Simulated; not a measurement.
## SnPt (model cell, started as wurtzite): a soft mode frozen in

Wanted: the energy along a soft mode of SnPt (model cell, started as wurtzite) and the structure at the end.

Main program and level: unnamed code; DFT LDA, scalar-relativistic, plane waves, PAW.

Report form: the programs' logs are mostly left out.

The structure was built from a prototype and need not be the compound's stable phase.

### Step 1. The structure

The structure is hexagonal, space group P6_3/mmc (No. 194). The conventional cell has a = 4.553 Å, b = 4.553 Å, c = 5.256 Å, α = 90.00°, β = 90.00°, γ = 120.00°. Nearest to Pt lie 5 Sn at 2.63 Å. Sn has 5 Pt at 2.63 Å nearest. Farther neighbours are not listed.

### Step 2. Phonons on a q mesh

The cell comes from relaxations at this level that are not shown. Stability and thermal properties need the whole zone. Linear response on a 2×2×2 q mesh gives force constants as far as a supercell of that size would.

Input file input.yaml:

```yaml
crystal:
  lattice:
    - [4.5527016667, 3.0308e-06, 0.0]
    - [-2.2763534581, 3.9427537838, 0.0]
    - [0.0, 0.0, 5.2561365379]
  atoms:
    - { symbol: Pt, position: [0.3333333333, 0.6666666667, -0.0625] }
    - { symbol: Pt, position: [0.6666666667, 0.3333333333, 0.4375] }
    - { symbol: Sn, position: [0.3333333333, 0.6666666667, 0.4375] }
    - { symbol: Sn, position: [0.6666666667, 0.3333333333, 0.9375] }
kpoints:
  mp_grid: { grid: [10, 10, 8] }
hamiltonian:
  xc: lda
scf:
  occupations: { method: methfessel_paxton, width: 0.15 }
output:
  eigenvalues: true
phonons:
  method: dfpt
  qmesh: [2, 2, 2]
  temperatures: { t_max: 1000, t_step: 50 }
  qpath:
    path:
      - [[0.0, 0.0, 0.0], [0.5, 0.0, 0.0], [0.33333333, 0.33333333, 0.0], [0.0, 0.0, 0.0], [0.0, 0.0, 0.5], [0.5, 0.0, 0.5], [0.33333333, 0.33333333, 0.5], [0.0, 0.0, 0.5]]
      - [[0.5, 0.0, 0.5], [0.5, 0.0, 0.0]]
      - [[0.33333333, 0.33333333, 0.5], [0.33333333, 0.33333333, 0.0]]
    npoints: 10
```

Command:

```
$ dft run input.yaml --threads 4 --pin off --max-ram 7168MiB --backend cpu --events-out ev --progress --plain --runs-dir out
```

Elapsed: 15 min, on 4 threads of Arm Neoverse N1, shared host; peak memory 2.4 GiB; 52 min of CPU time.

This step gave:

```yaml
volume_per_atom: 23.59 Å³
gap_on_the_k_mesh: 0 eV
sum_rule_residual_before_enforcement: 5.38e-5 eV/Å²
lowest_frequency_on_the_path: -73.59 cm⁻¹
point_group: 6/mmm
highest_frequency_on_the_path_or_at_a_solved_wavevector: 201.6 cm⁻¹
highest_optical_mode_at_the_zone_centre_no_lo_to_term: 201.6 cm⁻¹
lowest_optical_zone_centre_mode: -73.59 cm⁻¹
lowest_mode_on_the_q_mesh_acoustic_modes_at_gamma_apart: -73.59 cm⁻¹
```

Frequencies (cm⁻¹) solved at each irreducible wavevector; negative means imaginary. Frequencies by wavevector, by row:

```csv
q in reciprocal lattice units,star,mode 1,mode 2,mode 3,mode 4,mode 10,mode 11,mode 12
0 0 0,1,-73.6,-32.9,-32.9,0,180.2,180.2,201.6
0 0 -0.5,1,-15.8,-15.8,-15.8,-15.8,175.6,175.6,175.6
0 -0.5 0,3,-52.9,-38.4,-20,20.5,173.4,182.8,191.1
0 -0.5 -0.5,3,17.9,17.9,93.3,93.3,165.6,178.2,178.2
```

Interpolated from a 2×2×2 q mesh. The phonon branches at the labelled points (cm⁻¹):

```csv
point,branch 1,branch 2,branch 3,branch 4,branch 9,branch 10,branch 11,branch 12
Γ,-74,-33,-33,0,171,180,180,202
halfway,-66,-36,-2,15,171,176,177,198
M,-53,-38,-20,20,155,173,183,191
halfway,-49,-26,-22,30,158,175,184,190
K,-38,-38,23,37,160,177,187,187
halfway,-63,-31,-8,20,167,177,177,196
Γ,-74,-33,-33,0,171,180,180,202
halfway,-28,-28,-4,-4,171,179,179,192
A,-16,-16,-16,-16,176,176,176,176
halfway,6,6,60,60,171,171,177,177
L,18,18,93,93,166,166,178,178
halfway,26,26,96,96,168,168,178,178
H,32,32,99,99,169,169,178,178
halfway,14,14,68,68,170,170,177,177
A,-16,-16,-16,-16,176,176,176,176
jump to L,18,18,93,93,166,166,178,178
halfway,-28,24,57,70,159,171,180,186
M,-53,-38,-20,20,155,173,183,191
jump to H,32,32,99,99,169,169,178,178
halfway,26,36,64,64,162,174,183,183
K,-38,-38,23,37,160,177,187,187
```

Symmetry leaves 4 wavevectors to solve. The lowest mode among them, the acoustic zeros apart, lies at Γ and is imaginary, 73.6i cm⁻¹, so the energy falls along it.

### Step 3. The mode frozen in, largest atomic shift 0 Å

The mode followed lies at Γ with frequency 73.6i cm⁻¹, the softest among the wavevectors solved. At small amplitude the distorted cell has space group no. 164 by a symmetry search on the positions. The undistorted cell that holds it gives the zero of energy on the same k mesh.

input.yaml, the sections that differ from step 2:

```yaml
crystal:
  lattice:
    - [4.5527016667, 3.0308e-06, 0.0]
    - [-2.2763534581, 3.9427537838, 0.0]
    - [0.0, 0.0, 5.2561365379]
  atoms:
    - { symbol: Pt, position: [0.3333333333, 0.6666666667, 0.9375] }
    - { symbol: Pt, position: [0.6666666667, 0.3333333333, 0.4375] }
    - { symbol: Sn, position: [0.3333333333, 0.6666666667, 0.4375] }
    - { symbol: Sn, position: [0.6666666667, 0.3333333333, 0.9375] }
output:
  forces: true
  stress: true
  eigenvalues: true
# kpoints, hamiltonian, scf: as in step 2
# phonons: removed
```

Wall time 6.9 s (4 threads); peak memory 0.5 GiB.

Numbers from this step:

- pressure: -4.74e-4 GPa
- energy from the undistorted cell: 0 meV/atom

The run ends at a pressure of 0.00 GPa.

### Step 4. The mode frozen in, largest atomic shift 0.32 Å

The atoms are moved along the unstable eigenvector, the largest shift by 0.32 Å, with the cell fixed.

input.yaml, the sections that differ from step 3:

```yaml
crystal:
  lattice:
    - [4.5527016667, 3.0308e-06, 0.0]
    - [-2.2763534581, 3.9427537838, 0.0]
    - [0.0, 0.0, 5.2561365379]
  atoms:
    - { symbol: Pt, position: [0.3333333333, 0.6666666667, 0.8796182355] }
    - { symbol: Pt, position: [0.6666666667, 0.3333333333, 0.4953817645] }
    - { symbol: Sn, position: [0.3333333333, 0.6666666667, 0.3766187809] }
    - { symbol: Sn, position: [0.6666666667, 0.3333333333, 0.9983812191] }
# kpoints, hamiltonian, scf, output: as in step 3
```

The job ended after 10 s (4 threads; peak memory 0.54 GiB; 36 s of CPU time).

Numbers from this step:

* pressure: -4.204 GPa
* energy from the undistorted cell: -56.42 meV/atom

The energy, extrapolated to zero smearing, is -56.42 meV/atom against the undistorted cell.

The run ends at a pressure of -4.20 GPa, with forces up to 0.15 eV/Å.

### Step 5. Energy along the mode, all amplitudes (two of the runs are shown above)

An imaginary frequency means negative curvature, so the energy should fall and then rise again as anharmonic terms take over.

This step gave:

* depth at the lowest point sampled: 56.42 meV/atom
* largest atomic shift at that point: 0.32 Å

Table of energy from the parent by largest atomic shift:

```csv
largest atomic shift (Å),energy from the parent (meV/atom)
0.000,0
0.040,-2.26
0.080,-8.44
0.140,-22.8
0.220,-43.5
0.320,-56.4
0.450,-20.3
0.600,114
```

Displacement at unit largest shift by atom:

```csv
atom,x (Å),y (Å),z (Å),size
Pt1,0.00,0.00,-0.95,0.95
Pt2,0.00,0.00,0.95,0.95
Sn3,0.00,0.00,-1.00,1.00
Sn4,0.00,0.00,1.00,1.00
```

The lowest of the steps tried is at 0.32 Å, 56.4 meV/atom below the parent; the bottom of the well need not coincide with a step.

### Step 6. Relaxation from the frozen mode

Starting from the lowest point found, all atoms and the cell are let go, so that strain and other modes of the same symmetry can join in.

Changes to input.yaml since step 4:

```diff
@@ -20 +20,6 @@
   eigenvalues: true
+relax:
+  adjacent_minimum: "off"
+  f_tol: 0.002
+  max_steps: 120
+  cell: { stress_tol: 0.03 }
```

Elapsed: 81 s, on 4 threads; peak memory 0.58 GiB; 4.9 min of CPU time.

Step by step:

```csv
step,energy less that of the first step (eV),largest force component (eV/Å),pressure (GPa),volume (Å³)
1,0.0000,0.1463,-4.20,94.35
2,-0.1343,0.1865,4.58,85.28
3,-0.1754,0.0043,-0.08,87.96
4,-0.1771,0.0092,0.00,87.67
5,-0.1771,0.0017,0.00,87.66
6*,-0.1747,0.0010,0.00,87.66
7,-0.1747,0.0002,0.00,87.66
8*,-0.1747,0.0002,0.00,87.66
```

Relaxation steps marked * repeat the geometry before them on a plane-wave basis chosen anew for their cell, so energy and pressure can jump there.

Forces are held to the 12 operations that the run works with; a distortion that breaks them can't arise in this run.

```csv
"conventional cell, symmetrised",before,after,change
a (Å),4.553,4.352,-4.4 %
b (Å),4.553,4.352,-4.4 %
c (Å),5.256,5.345,+1.7 %
volume (Å³/atom),23.59,21.91,-7.1 %
```

The atoms that moved most (Å, as changes of fractional coordinates times the final cell):

```csv
atom,dx,dy,dz,length
Pt1,0.000,0.000,-0.074,0.074
Pt2,0.000,0.000,0.074,0.074
Sn4,0.000,0.000,0.054,0.054
Sn3,0.000,0.000,-0.054,0.054
```

Final coordinates:

```xyz
4
Lattice="4.3515 0.0000 0.0000 -2.1758 3.7685 0.0000 0.0000 0.0000 5.3452" Properties=species:S:1:pos:R:3 pbc="T T T"
Pt    0.0000    2.5124    4.6274
Pt    2.1758    1.2562    2.7223
Sn    0.0000    2.5124    1.9590
Sn    2.1758    1.2562    5.3907
```

Numbers from this step:

```
pressure        : 1.60e-4 GPa
volume per atom : 21.91 Å³
```

The distorted start has space group P-3m1; the relaxation ends in P-3m1.

### Step 7. The new phase in its own primitive cell

The relaxed structure is symmetrised, reduced to its primitive cell and relaxed tightly, as its phonons need.

Input file input.yaml:

```yaml
crystal:
  lattice:
    - [4.3515205824, 0.0, 0.0]
    - [-2.1757602912, 3.7685273694, 0.0]
    - [0.0, 0.0, 5.3452323119]
  atoms:
    - { symbol: Pt, position: [0.3333333333, 0.6666666667, 0.6782112132] }
    - { symbol: Pt, position: [0.6666666667, 0.3333333333, 0.3217887868] }
    - { symbol: Sn, position: [0.3333333333, 0.6666666667, 0.1789887093] }
    - { symbol: Sn, position: [0.6666666667, 0.3333333333, 0.8210112907] }
kpoints:
  mp_grid: { grid: [12, 12, 8] }
hamiltonian:
  xc: lda
scf:
  occupations: { method: methfessel_paxton, width: 0.15 }
output:
  forces: true
  stress: true
  eigenvalues: true
relax:
  adjacent_minimum: "off"
  f_tol: 0.001
  max_steps: 60
  cell: { stress_tol: 0.01 }
```

Wall time 61 s (4 threads); peak memory 0.63 GiB; 3.9 min of CPU time.

The steps of the relaxation:

```csv
step,energy less that of the first step (eV),largest force component (eV/Å),pressure (GPa),volume (Å³)
1,0.0000,0.0091,-0.03,87.66
2,-0.0001,0.0062,0.06,87.62
3,-0.0001,0.0012,-0.02,87.68
4,-0.0001,0.0004,0.00,87.67
5*,-0.0001,0.0004,0.00,87.67
```

Relaxation steps marked * repeat the geometry before them on a plane-wave basis chosen anew for their cell, so energy and pressure can jump there.

The run keeps the 12 symmetry operations that it works with, so distortions that break them were not tested.

```csv
"conventional cell, symmetrised",before,after,change
a (Å),4.352,4.354,+0.1 %
b (Å),4.352,4.354,+0.1 %
c (Å),5.345,5.340,-0.1 %
volume (Å³/atom),21.91,21.92,+0.0 %
```

This step gave:

```yaml
pressure: 0.001564 GPa
volume_per_atom: 21.92 Å³
```

The largest force component left is 0.37 meV/Å and the pressure is 0.002 GPa, within the tolerances set. The cell now holds 21.92 Å³/atom.

### Step 8. Modes of the new phase, k-mesh 12×12×8

A relaxed structure may still be a saddle point, so its zone-centre modes are computed. No field response is asked, since the mesh shows no gap.

input.yaml, the sections that differ from step 7:

```yaml
crystal:
  lattice:
    - [4.3541108504, 0.0, 0.0]
    - [-2.1770554252, 3.7707706073, 0.0]
    - [0.0, 0.0, 5.3395246957]
  atoms:
    - { symbol: Pt, position: [0.3333333333, 0.6666666667, 0.6781489845] }
    - { symbol: Pt, position: [0.6666666667, 0.3333333333, 0.3218510155] }
    - { symbol: Sn, position: [0.3333333333, 0.6666666667, 0.1789791929] }
    - { symbol: Sn, position: [0.6666666667, 0.3333333333, 0.8210208071] }
output:
  eigenvalues: true
phonons:
  method: dfpt
# kpoints, hamiltonian, scf: as in step 7
# relax: removed
```

Run time: 4.4 min. Hardware: 4 threads; peak memory 3.2 GiB; 17 min of CPU time.

This step gave:

| Item | Value |
| --- | --- |
| sum-rule residual before enforcement | 6.33e-5 eV/Å² |
| point group | -3m |
| lowest optical zone-centre mode | 38.63 cm⁻¹ |

Patterns of degenerate modes are one choice out of their space. The modes at Γ (shares of kinetic energy by element, %):

```csv
mode,frequency (cm⁻¹),symmetry,Pt %,Sn %
1,0.0,acoustic,62,38
2,0.0,acoustic,62,38
3,0.0,acoustic,62,38
4,38.6,Eg,73,27
5,38.6,Eg,73,27
6,101.0,A1g,76,24
7,162.5,Eu,38,62
8,162.5,Eu,38,62
9,179.3,Eg,27,73
10,179.3,Eg,27,73
11,194.1,A2u,38,62
12,201.6,A1g,24,76
```

Displacements in mode 5 (38.6 cm⁻¹), the largest set to 1:
```
Pt1 -1.00 -0.08  0.00
Pt2  1.00  0.08  0.00
Sn3  0.78  0.06  0.00
Sn4 -0.78 -0.06  0.00
```

Displacements in mode 12 (201.6 cm⁻¹), the largest set to 1:
```
Pt1  0.00  0.00 -0.44
Pt2  0.00  0.00  0.44
Sn3  0.00  0.00  1.00
Sn4  0.00  0.00 -1.00
```

Before it was imposed, the acoustic sum rule was missed by 6.3e-5 eV/Å². Small misses are needed for a sound result but don't prove that mesh and cutoff are converged. The lowest optical mode is real, 38.6 cm⁻¹.

### Step 9. What came out

```
unstable mode of the parent                                                      : q = (0, 0, 0), 74i cm⁻¹
depth at the lowest point sampled                                                : 56.4 meV/atom
largest atomic shift at that point                                               : 0.32 Å
space group reached (within 0.01 Å)                                              : P-3m1
energy gained over the parent (first relaxation, on the mesh of the frozen mode) : 100 meV/atom
volume per atom, phase reached                                                   : 21.9 Å³
lowest optical zone-centre mode, phase reached                                   : 38.6 cm⁻¹
highest optical mode at the zone centre (no LO-TO term), phase reached           : 202 cm⁻¹
```

What this shows: Along this mode the structure falls into P-3m1, 100 meV/atom below the parent. At the parent's cell the well is 56.42 meV/atom deep on the steps tried, with its lowest point at a shift of 0.32 Å. Relaxing atoms and cell changes the gain by +43.90 meV/atom against the lowest step (energies at zero smearing). The new phase has no imaginary mode at the zone centre of its cell; other wavevectors were not checked. Of the 2 patterns followed to their end from this parent, this one ends 5.54 meV/atom above the lowest, Pnma. Each path keeps the symmetry of its pattern, so a lower phase may lie along a pattern not tried. The relaxed cell left the space group of the starting entry, even within 0.1 Å, so it may not be the phase that the entry, or a measurement on it, describes. With no gap, or one that is small against the smearing, the frequencies hang on the k mesh and the smearing, most of all near Kohn anomalies. Spin-orbit coupling is left out, which can matter for the heavy elements here. A phonon run warned that its eigensolver left some bands unconverged in a pass. The starting cell was built on a prototype and not taken from a measurement, so the phase need not exist.

[Logs are printed without paths, hosts, clocks, repeated set-up lines and the standing remarks that a program may print on its own settings, such as how far it seeks lower states.]

[Hosts, paths, dates, database ids (printed as entryN), source tags and the programs' standing remarks are cut or masked in the printed files.]
